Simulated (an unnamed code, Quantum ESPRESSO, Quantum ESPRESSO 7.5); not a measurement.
## STM maps of Sc2CS2 MXene, 1 layer

What would a tunnelling microscope show on Sc2CS2 MXene, 1 layer at either bias?

Program: Quantum ESPRESSO 7.5. Level of theory: plane-wave DFT, PBE, GBRV ultrasoft pseudopotentials (geometry and cross-check by the unnamed code with PAW datasets; geometry under PBE). Results are calculated unless marked as measured.

## 1. Starting point

The cell holds 5 atoms: 2 S, 2 Sc and 1 C. Cell: a = 3.226 Å, b = 3.226 Å, c = 22.116 Å, α = 90.0°, β = 90.0°, γ = 120.0°. It derives from Sc2CS2. Vacuum lies along c.

Coordinates:

```cif
data_structure
_symmetry_space_group_name_H-M 'P 1'
_symmetry_Int_Tables_number 1
_cell_length_a 3.2261
_cell_length_b 3.2261
_cell_length_c 22.1164
_cell_angle_alpha 90.000
_cell_angle_beta 90.000
_cell_angle_gamma 120.000
_cell_volume 199.34
loop_
_atom_site_label
_atom_site_type_symbol
_atom_site_fract_x
_atom_site_fract_y
_atom_site_fract_z
_atom_site_occupancy
S1 S 0.33333 0.66667 0.36172 1
Sc2 Sc 0.66667 0.33333 0.44244 1
C3 C 0.00000 0.00000 0.50000 1
Sc4 Sc 0.33333 0.66667 0.55756 1
S5 S 0.66667 0.33333 0.63828 1
```

## 2. Relaxation with the unnamed code

The geometry comes first, from a plane-wave PAW code, so that the later runs on this slab share one structure.

Input file input.yaml:

```yaml
crystal:
  lattice:
    - [3.22608, 0.0, 0.0]
    - [-1.61304, 2.7938672346, 0.0]
    - [0.0, 0.0, 22.1163980758]
  atoms:
    - { symbol: S, position: [0.3333333333, 0.6666666667, 0.3617225541] }
    - { symbol: Sc, position: [0.6666666667, 0.3333333333, 0.4424442799] }
    - { symbol: C, position: [0.0, 0.0, 0.5] }
    - { symbol: Sc, position: [0.3333333333, 0.6666666667, 0.5575557201] }
    - { symbol: S, position: [0.6666666667, 0.3333333333, 0.6382774459] }
kpoints:
  mp_grid: { grid: [12, 12, 1] }
hamiltonian:
  xc: pbe
scf:
  occupations: { method: fermi_dirac, width: 0.05 }
  convergence: { dr2_threshold: 1.0e-08 }
relax:
  f_tol: 0.02
output:
  write_potential: true
  write_density: true
  volumetric_format: npy
```

Launch:

```sh
dft run input.yaml --threads 2 --pin off --max-ram 4096MiB --backend cpu --events-out ev --progress --plain --runs-dir out
```

Numbers of over 12 decimals in the logs are rounded to 6 here.

What it wrote:

```text
Engine: dft, aarch64-unknown-linux-gnu
Pseudopotentials: kind: paw
Pseudopotential: S, paw, valence charge 6, recommended cutoff 420 eV (normal), S.paw
Pseudopotential: Sc, paw, valence charge 11, recommended cutoff 420 eV (normal), Sc.paw
Pseudopotential: C, paw, valence charge 4, recommended cutoff 420 eV (normal), C.paw
Functional definition: PBE
  parameter kappa = 0.804
  parameter beta = 0.066725
  exchange = pbe_x(kappa = kappa, mu = beta*pi^2/3)
  correlation = pbe_c(beta = beta)
Crystal: 5 atoms, lattice volume = 199.340 Å³
Basis set: ecut = 420 eV, 3997 PW (Γ), exchange–correlation on 48×48×300 points (8 copies of the dense FFT grid, shifted against one another)
Bands: 24, of which v1, the nominal top of the filled ones, is band 19 counted from 1 (18 counted from 0)
Symmetry: 12 space group operations
Space group: P-3m1 (ITA 164), of the structure as read, at distance tolerance 5.8e-5 Å
k-points: 19 of 144
Non-local potential: S, projectors of the file, l = 0: 2, l = 1: 2, l = 2: 2
Non-local potential: Sc, projectors of the file, l = 0: 3, l = 1: 2, l = 2: 3, l = 3: 1
Non-local potential: C, projectors of the file, l = 0: 2, l = 1: 2, l = 2: 1
PAW form: soft (Blöchl's): semilocal exchange-correlation on the pseudo side does not see the compensation charge
PAW one-centre angular grid: S, 110 points (default); XC on 64 Gauss nodes
PAW one-centre angular grid: Sc, 590 points (default); XC on 64 Gauss nodes
PAW one-centre angular grid: C, 110 points (default); XC on 64 Gauss nodes
Initial density: superposition of atomic densities (neutral atoms: chi_scale 0, normalization atom), corrected by the library's trained network
Initial wavefunctions: pseudopotential atomic-orbital guess
Functional: x = pbe(κ = 0.804, μ = 0.219515), c = pbe(β = 0.066725)
SCF iter   1: F=—  HF=-6330.103343 eV  |F-HF|=—  |Δ(HF+E_count)|=         —  Δρ=3.14e-3  dr2=1.62e-1  ethr=1.77e-3  ⟨swp⟩=7.3  Hψ=2394  notcnv=0
preconditioner: auto → LDOS  [metal: Δε(μ)=0.033 eV  Ē_g=7.135 eV  σ=0.050 eV  W_gap=0.16  n_scr=14 (ndim 8)  ℏωp=12.3 eV  f_vac=0.567  D(μ)=3.15/eV (n_scr^D=10)  β→1.0]
SCF iter   2: F=—  HF=-6330.094636 eV  |F-HF|=—  |Δ(HF+E_count)|=   8.71e-3  Δρ=1.16e-3  dr2=1.33e-2  ethr=4.27e-4  ⟨swp⟩=2.3  Hψ=699  notcnv=0  defer=2
SCF iter   3: F=—  HF=-6330.094194 eV  |F-HF|=—  |Δ(HF+E_count)|=   4.41e-4  Δρ=2.71e-4  dr2=6.06e-4  ethr=3.51e-5  ⟨swp⟩=2.0  Hψ=572  notcnv=0  defer=2
SCF iter   4: F=—  HF=-6330.094207 eV  |F-HF|=—  |Δ(HF+E_count)|=   1.25e-5  Δρ=5.82e-5  dr2=9.06e-6  ethr=1.59e-6  ⟨swp⟩=2.0  Hψ=636  notcnv=0  defer=2
SCF iter   5: F=—  HF=-6330.094140 eV  |F-HF|=—  |Δ(HF+E_count)|=   6.70e-5  Δρ=2.38e-5  dr2=2.27e-6  ethr=2.38e-8  ⟨swp⟩=3.0  Hψ=947  notcnv=0  defer=2
SCF iter   6: F=—  HF=-6330.094140 eV  |F-HF|=—  |Δ(HF+E_count)|=   1.03e-7  Δρ=6.20e-6  dr2=8.30e-8  ethr=5.97e-9  ⟨swp⟩=2.0  Hψ=754  notcnv=0  defer=2
SCF iter   7: F=-6330.094140 eV  HF=-6330.094140 eV  |F-HF|=3.20e-8  |Δ(HF+E_count)|=   1.68e-7  Δρ=1.54e-6  dr2=3.30e-9  ethr=2.63e-11  ⟨swp⟩=9.9  Hψ=3279  notcnv=0
SCF 1 converged in 7 iterations: F = -6330.094140 eV  dr2 = 3.30e-9
  greatest PAW one-centre occupation: 0.998 electrons in one spin orbital (limit 2), on the Sc atom at site 3 (counted from 0), in its partial waves of l = 0
relax step   1: F+E_penalty+E_count = -6330.09414004 eV  Δ(F+E_penalty+E_count) = +0.000e0 eV  max|allowed force component| = 7.252e-1 eV/Å  Δτ_max = 0.0000 Å  (7 SCF iters, accepted)
Initial density: handed on by an earlier stage of this run
Initial wavefunctions: those handed on with the density
SCF iter   1: F=—  HF=-6330.456661 eV  |F-HF|=—  |Δ(HF+E_count)|=         —  Δρ=2.47e-2  dr2=7.02e0  ethr=3.10e-3  ⟨swp⟩=4.5  Hψ=1382  notcnv=0  defer=2
preconditioner: auto → LDOS  [insulator: Δε(μ)=0.132 eV  Ē_g=7.111 eV  σ=0.050 eV  W_gap=0.56  n_scr=14 (ndim 8)  ℏωp=12.3 eV  f_vac=0.553  D(μ)=2.47/eV (n_scr^D=10)  ε∞_Penn≈4.0  β→1.0]
SCF iter   2: F=—  HF=-6330.227377 eV  |F-HF|=—  |Δ(HF+E_count)|=   2.29e-1  Δρ=1.03e-2  dr2=1.74e0  ethr=3.10e-3  ⟨swp⟩=2.8  Hψ=817  notcnv=0  defer=1
SCF iter   3: F=—  HF=-6330.127664 eV  |F-HF|=—  |Δ(HF+E_count)|=   9.97e-2  Δρ=1.89e-3  dr2=1.45e-2  ethr=3.10e-3  ⟨swp⟩=2.0  Hψ=645  notcnv=0  defer=1
SCF iter   4: F=—  HF=-6330.124934 eV  |F-HF|=—  |Δ(HF+E_count)|=   2.73e-3  Δρ=4.13e-4  dr2=2.27e-3  ethr=3.82e-5  ⟨swp⟩=2.5  Hψ=819  notcnv=0  defer=1
SCF iter   5: F=—  HF=-6330.124944 eV  |F-HF|=—  |Δ(HF+E_count)|=   9.27e-6  Δρ=2.68e-4  dr2=7.31e-4  ethr=5.98e-6  ⟨swp⟩=2.2  Hψ=615  notcnv=0  defer=1
SCF iter   6: F=—  HF=-6330.124916 eV  |F-HF|=—  |Δ(HF+E_count)|=   2.79e-5  Δρ=1.13e-4  dr2=1.51e-4  ethr=1.92e-6  ⟨swp⟩=1.3  Hψ=473  notcnv=0  defer=1
SCF iter   7: F=—  HF=-6330.124909 eV  |F-HF|=—  |Δ(HF+E_count)|=   6.94e-6  Δρ=1.77e-5  dr2=3.17e-6  ethr=3.96e-7  ⟨swp⟩=1.4  Hψ=492  notcnv=0  defer=1
SCF iter   8: F=—  HF=-6330.124859 eV  |F-HF|=—  |Δ(HF+E_count)|=   5.02e-5  Δρ=2.02e-6  dr2=3.71e-8  ethr=8.34e-9  ⟨swp⟩=2.0  Hψ=642  notcnv=0  defer=1
SCF iter   9: F=-6330.124859 eV  HF=-6330.124859 eV  |F-HF|=6.94e-9  |Δ(HF+E_count)|=   2.18e-8  Δρ=9.26e-7  dr2=9.14e-9  ethr=2.63e-11  ⟨swp⟩=9.8  Hψ=3085  notcnv=0
SCF 2 converged in 9 iterations: F = -6330.124859 eV  dr2 = 9.14e-9
relax step   2: F+E_penalty+E_count = -6330.12485865 eV  Δ(F+E_penalty+E_count) = -3.072e-2 eV  max|allowed force component| = 3.305e-1 eV/Å  Δτ_max = 0.1542 Å  (9 SCF iters, accepted)
iter 1 solved again at ethr=1.79e-3 eV; its pass at ethr=3.10e-3 eV (dr2=6.79e-1 eV) is discarded
SCF iter   1: F=—  HF=-6330.209904 eV  |F-HF|=—  |Δ(HF+E_count)|=         —  Δρ=8.38e-3  dr2=6.82e-1  ethr=1.79e-3  ⟨swp⟩=1.1  Hψ=1764  notcnv=0  defer=2
preconditioner: auto → LDOS  [metal: Δε(μ)=0.112 eV  Ē_g=7.021 eV  σ=0.050 eV  W_gap=0.48  n_scr=14 (ndim 8)  ℏωp=12.3 eV  f_vac=0.562  D(μ)=3.14/eV (n_scr^D=10)  β→1.0]
SCF iter   2: F=—  HF=-6330.176999 eV  |F-HF|=—  |Δ(HF+E_count)|=   3.29e-2  Δρ=5.11e-3  dr2=2.46e-1  ethr=1.79e-3  ⟨swp⟩=2.0  Hψ=566  notcnv=0  defer=2
SCF iter   3: F=—  HF=-6330.164404 eV  |F-HF|=—  |Δ(HF+E_count)|=   1.26e-2  Δρ=1.08e-3  dr2=1.12e-2  ethr=6.48e-4  ⟨swp⟩=2.0  Hψ=747  notcnv=0  defer=2
SCF iter   4: F=—  HF=-6330.163165 eV  |F-HF|=—  |Δ(HF+E_count)|=   1.24e-3  Δρ=2.61e-4  dr2=3.77e-4  ethr=2.94e-5  ⟨swp⟩=2.1  Hψ=619  notcnv=0  defer=2
SCF iter   5: F=—  HF=-6330.163111 eV  |F-HF|=—  |Δ(HF+E_count)|=   5.41e-5  Δρ=8.79e-5  dr2=3.55e-5  ethr=9.91e-7  ⟨swp⟩=2.5  Hψ=848  notcnv=0  defer=2
SCF iter   6: F=—  HF=-6330.163093 eV  |F-HF|=—  |Δ(HF+E_count)|=   1.76e-5  Δρ=2.73e-5  dr2=1.06e-6  ethr=9.33e-8  ⟨swp⟩=2.2  Hψ=600  notcnv=0  defer=2
SCF iter   7: F=—  HF=-6330.163028 eV  |F-HF|=—  |Δ(HF+E_count)|=   6.53e-5  Δρ=6.14e-6  dr2=1.20e-7  ethr=2.79e-9  ⟨swp⟩=2.0  Hψ=768  notcnv=0  defer=2
SCF iter   8: F=-6330.163028 eV  HF=-6330.163028 eV  |F-HF|=4.96e-9  |Δ(HF+E_count)|=   1.63e-7  Δρ=1.65e-6  dr2=8.56e-9  ethr=2.63e-11  ⟨swp⟩=8.1  Hψ=3400  notcnv=0
SCF 3 converged in 8 iterations: F = -6330.163028 eV  dr2 = 8.56e-9
relax step   3: F+E_penalty+E_count = -6330.16302829 eV  Δ(F+E_penalty+E_count) = -3.817e-2 eV  max|allowed force component| = 5.890e-2 eV/Å  Δτ_max = 0.0727 Å  (8 SCF iters, accepted)
[...]
relax step   4: F+E_penalty+E_count = -6330.16325705 eV  Δ(F+E_penalty+E_count) = -2.288e-4 eV  max|allowed force component| = 3.650e-2 eV/Å  Δτ_max = 0.0019 Å  (6 SCF iters, accepted)
SCF iter   1: F=—  HF=-6330.164010 eV  |F-HF|=—  |Δ(HF+E_count)|=         —  Δρ=9.15e-4  dr2=7.67e-3  ethr=3.90e-4  ⟨swp⟩=1.0  Hψ=760  notcnv=0  defer=2
preconditioner: auto → LDOS  [metal: Δε(μ)=0.014 eV  Ē_g=7.057 eV  σ=0.050 eV  W_gap=0.07  n_scr=14 (ndim 8)  ℏωp=12.3 eV  f_vac=0.562  D(μ)=3.34/eV (n_scr^D=12)  β→1.0]
SCF iter   2: F=—  HF=-6330.163555 eV  |F-HF|=—  |Δ(HF+E_count)|=   4.56e-4  Δρ=2.52e-4  dr2=2.97e-4  ethr=2.02e-5  ⟨swp⟩=1.2  Hψ=613  notcnv=0  defer=2
SCF iter   3: F=—  HF=-6330.163552 eV  |F-HF|=—  |Δ(HF+E_count)|=   3.04e-6  Δρ=1.40e-4  dr2=8.81e-5  ethr=7.81e-7  ⟨swp⟩=2.1  Hψ=785  notcnv=0  defer=2
SCF iter   4: F=—  HF=-6330.163522 eV  |F-HF|=—  |Δ(HF+E_count)|=   2.92e-5  Δρ=2.69e-5  dr2=2.60e-6  ethr=2.32e-7  ⟨swp⟩=2.3  Hψ=687  notcnv=0  defer=2
SCF iter   5: F=—  HF=-6330.163452 eV  |F-HF|=—  |Δ(HF+E_count)|=   7.07e-5  Δρ=4.91e-6  dr2=8.47e-8  ethr=6.85e-9  ⟨swp⟩=2.2  Hψ=715  notcnv=0  defer=2
SCF iter   6: F=-6330.163452 eV  HF=-6330.163452 eV  |F-HF|=9.23e-9  |Δ(HF+E_count)|=   3.10e-8  Δρ=1.38e-6  dr2=5.46e-9  ethr=2.63e-11  ⟨swp⟩=10.0  Hψ=3283  notcnv=0
SCF 5 converged in 6 iterations: F = -6330.163452 eV  dr2 = 5.46e-9
relax step   5: F+E_penalty+E_count = -6330.16345163 eV  Δ(F+E_penalty+E_count) = -1.946e-4 eV  max|allowed force component| = 6.044e-4 eV/Å  Δτ_max = 0.0039 Å  (6 SCF iters, accepted)
NSCF: frozen V_eff on 19 k-points
the band table was solved once a step of the walk had ended and its energy, with any forces and stress, was formed, with the checks that follow a solve (2519 applications of the Hamiltonian). They found nothing against the state; the energy, forces and stress were not computed again (output.eigenvalues in the input reference)
SCF converged after 6 iterations
Free energy (F): -6330.163452 eV
Harris-Foulkes:  -6330.163452 eV  (|F-HF|=9.23e-9)
Internal energy: -6330.136883 eV  (E = F + TS)
E sigma→0 (E₀):  -6330.150167 eV
Entropy (-TS):   -0.026569 eV (-5.314 meV/atom)
Fermi energy:    -0.570286 eV
--- Per-component energies (eV) ---
  E_band       = -616.347639
  E_kinetic    = 826.577278
  E_local      = -25956.549884  (includes V_loc(G=0)·N_el)
  E_nonlocal   = 246.701861
  E_hartree    = 12504.405950
  E_xc         = -452.996486
  E_vxc        = -495.493397  (∫ρ·V_xc dr)
  E_paw        = -3209.212983  (= ΣΔE_a)
  E_vpaw       = -246.397201  (= ΣTr[D̂ρ^β])
  E_aug_tail   = 0.000032  (compensation charges beyond the density's cutoff)
  E_ewald      = 9710.937351
  E_smearing   = -0.026569  (= −TS)
  E_closure    = -0.000000  (closes the sum)
  Σ components = -6330.163452   (vs F -6330.163452, Δ=0.00e0)
--- Forces (eV/Å), atoms counted from 1 ---
  atom   1  S      0.00000000     0.00000000    -0.00022591
  atom   2  Sc     0.00000000    -0.00000000    -0.00060439
  atom   3  C      0.00000000    -0.00000000     0.00000000
  atom   4  Sc     0.00000000     0.00000000     0.00060439
  atom   5  S     -0.00000000    -0.00000000     0.00022591
  max |Σ_I F_I| component: 4.63e-18 eV/Å
--- Band table (eV; the first three rows and the last of 19) ---
  k-point 0: bands = [... 15 lower, -0.9250, 0.1994, 0.1994, 1.1242, 1.1242, 1.9044, 2.7262, 2.7262, ... 1 higher]
  k-point 1: bands = [... 15 lower, -0.9048, -0.1183, 0.1324, 0.5037, 0.9007, 2.0119, 2.6469, 2.8782, ... 1 higher]
  k-point 2: bands = [... 15 lower, -0.8769, -0.7725, -0.5762, -0.0617, 0.4920, 1.8435, 2.6652, 3.1956, ... 1 higher]
  k-point 18: bands = [... 15 lower, -2.1557, -2.1557, -1.8923, -1.8923, -1.3842, 2.9873, 3.6933, 3.6933, ... 1 higher]
--- Relaxed structure (5 steps of the walk, 5 accepted, 0 SCFs on fresh bases) ---
  F+E_penalty+E_count = -6330.16345163 eV   max|allowed force component| = 6.044e-4 eV/Å
  atoms:
    - { symbol: S, position: [0.333333, 0.666667, 0.358245] }
    - { symbol: Sc, position: [0.666667, 0.333333, 0.439275] }
    - { symbol: C, position: [0, 0, 0.5] }
    - { symbol: Sc, position: [0.333333, 0.666667, 0.560725] }
    - { symbol: S, position: [0.666667, 0.333333, 0.641755] }
```

It took 27 s on 2 threads of Arm Neoverse N1, shared host; peak memory 0.49 GiB; 52 s of CPU time.

Relaxation path:

| step | energy less that of the first step (eV) | largest force component (eV/Å) |
| --- | --- | --- |
| 1 | 0.0000 | 0.7252 |
| 2 | -0.0307 | 0.3305 |
| 3 | -0.0689 | 0.0589 |
| 4 | -0.0691 | 0.0365 |
| 5 | -0.0693 | 0.0006 |

The atoms that moved most (Å):

| atom | dx | dy | dz | length |
| --- | --- | --- | --- | --- |
| S5 | 0.000 | 0.000 | 0.077 | 0.077 |
| S1 | 0.000 | 0.000 | -0.077 | 0.077 |
| Sc4 | 0.000 | 0.000 | 0.070 | 0.070 |
| Sc2 | 0.000 | 0.000 | -0.070 | 0.070 |

Final coordinates:

```xyz
5
Lattice="3.2261 0.0000 0.0000 -1.6130 2.7939 0.0000 0.0000 0.0000 22.1164" Properties=species:S:1:pos:R:3
S     0.0000    1.8626    7.9231
Sc    1.6130    0.9313    9.7152
C     0.0000    0.0000   11.0582
Sc    0.0000    1.8626   12.4012
S     1.6130    0.9313   14.1933
```

The relaxation lowers the energy by 14 meV an atom.

Numbers from this step:

| Item | Value |
| --- | --- |
| free energy | -6330.1635 eV |
| energy at zero smearing | -6330.1502 eV |
| smearing term TS | 0.02657 eV |
| Fermi energy | -0.5703 eV |
| symmetry operations | 12 |

(Continued in part 2 of 5.)

[Logs are printed without paths, hosts, clocks, repeated set-up lines and the standing remarks that a program may print on its own settings, such as how far it seeks lower states.]

[Hosts, paths, dates, database ids (printed as entryN), source tags and the programs' standing remarks are cut or masked in the printed files.]

[Maps of the electrostatic potential energy from the unnamed code leave out the sawtooth potential of an applied field or a dipole correction, so their vacuum need not be flat; planar profiles and work functions include it.]
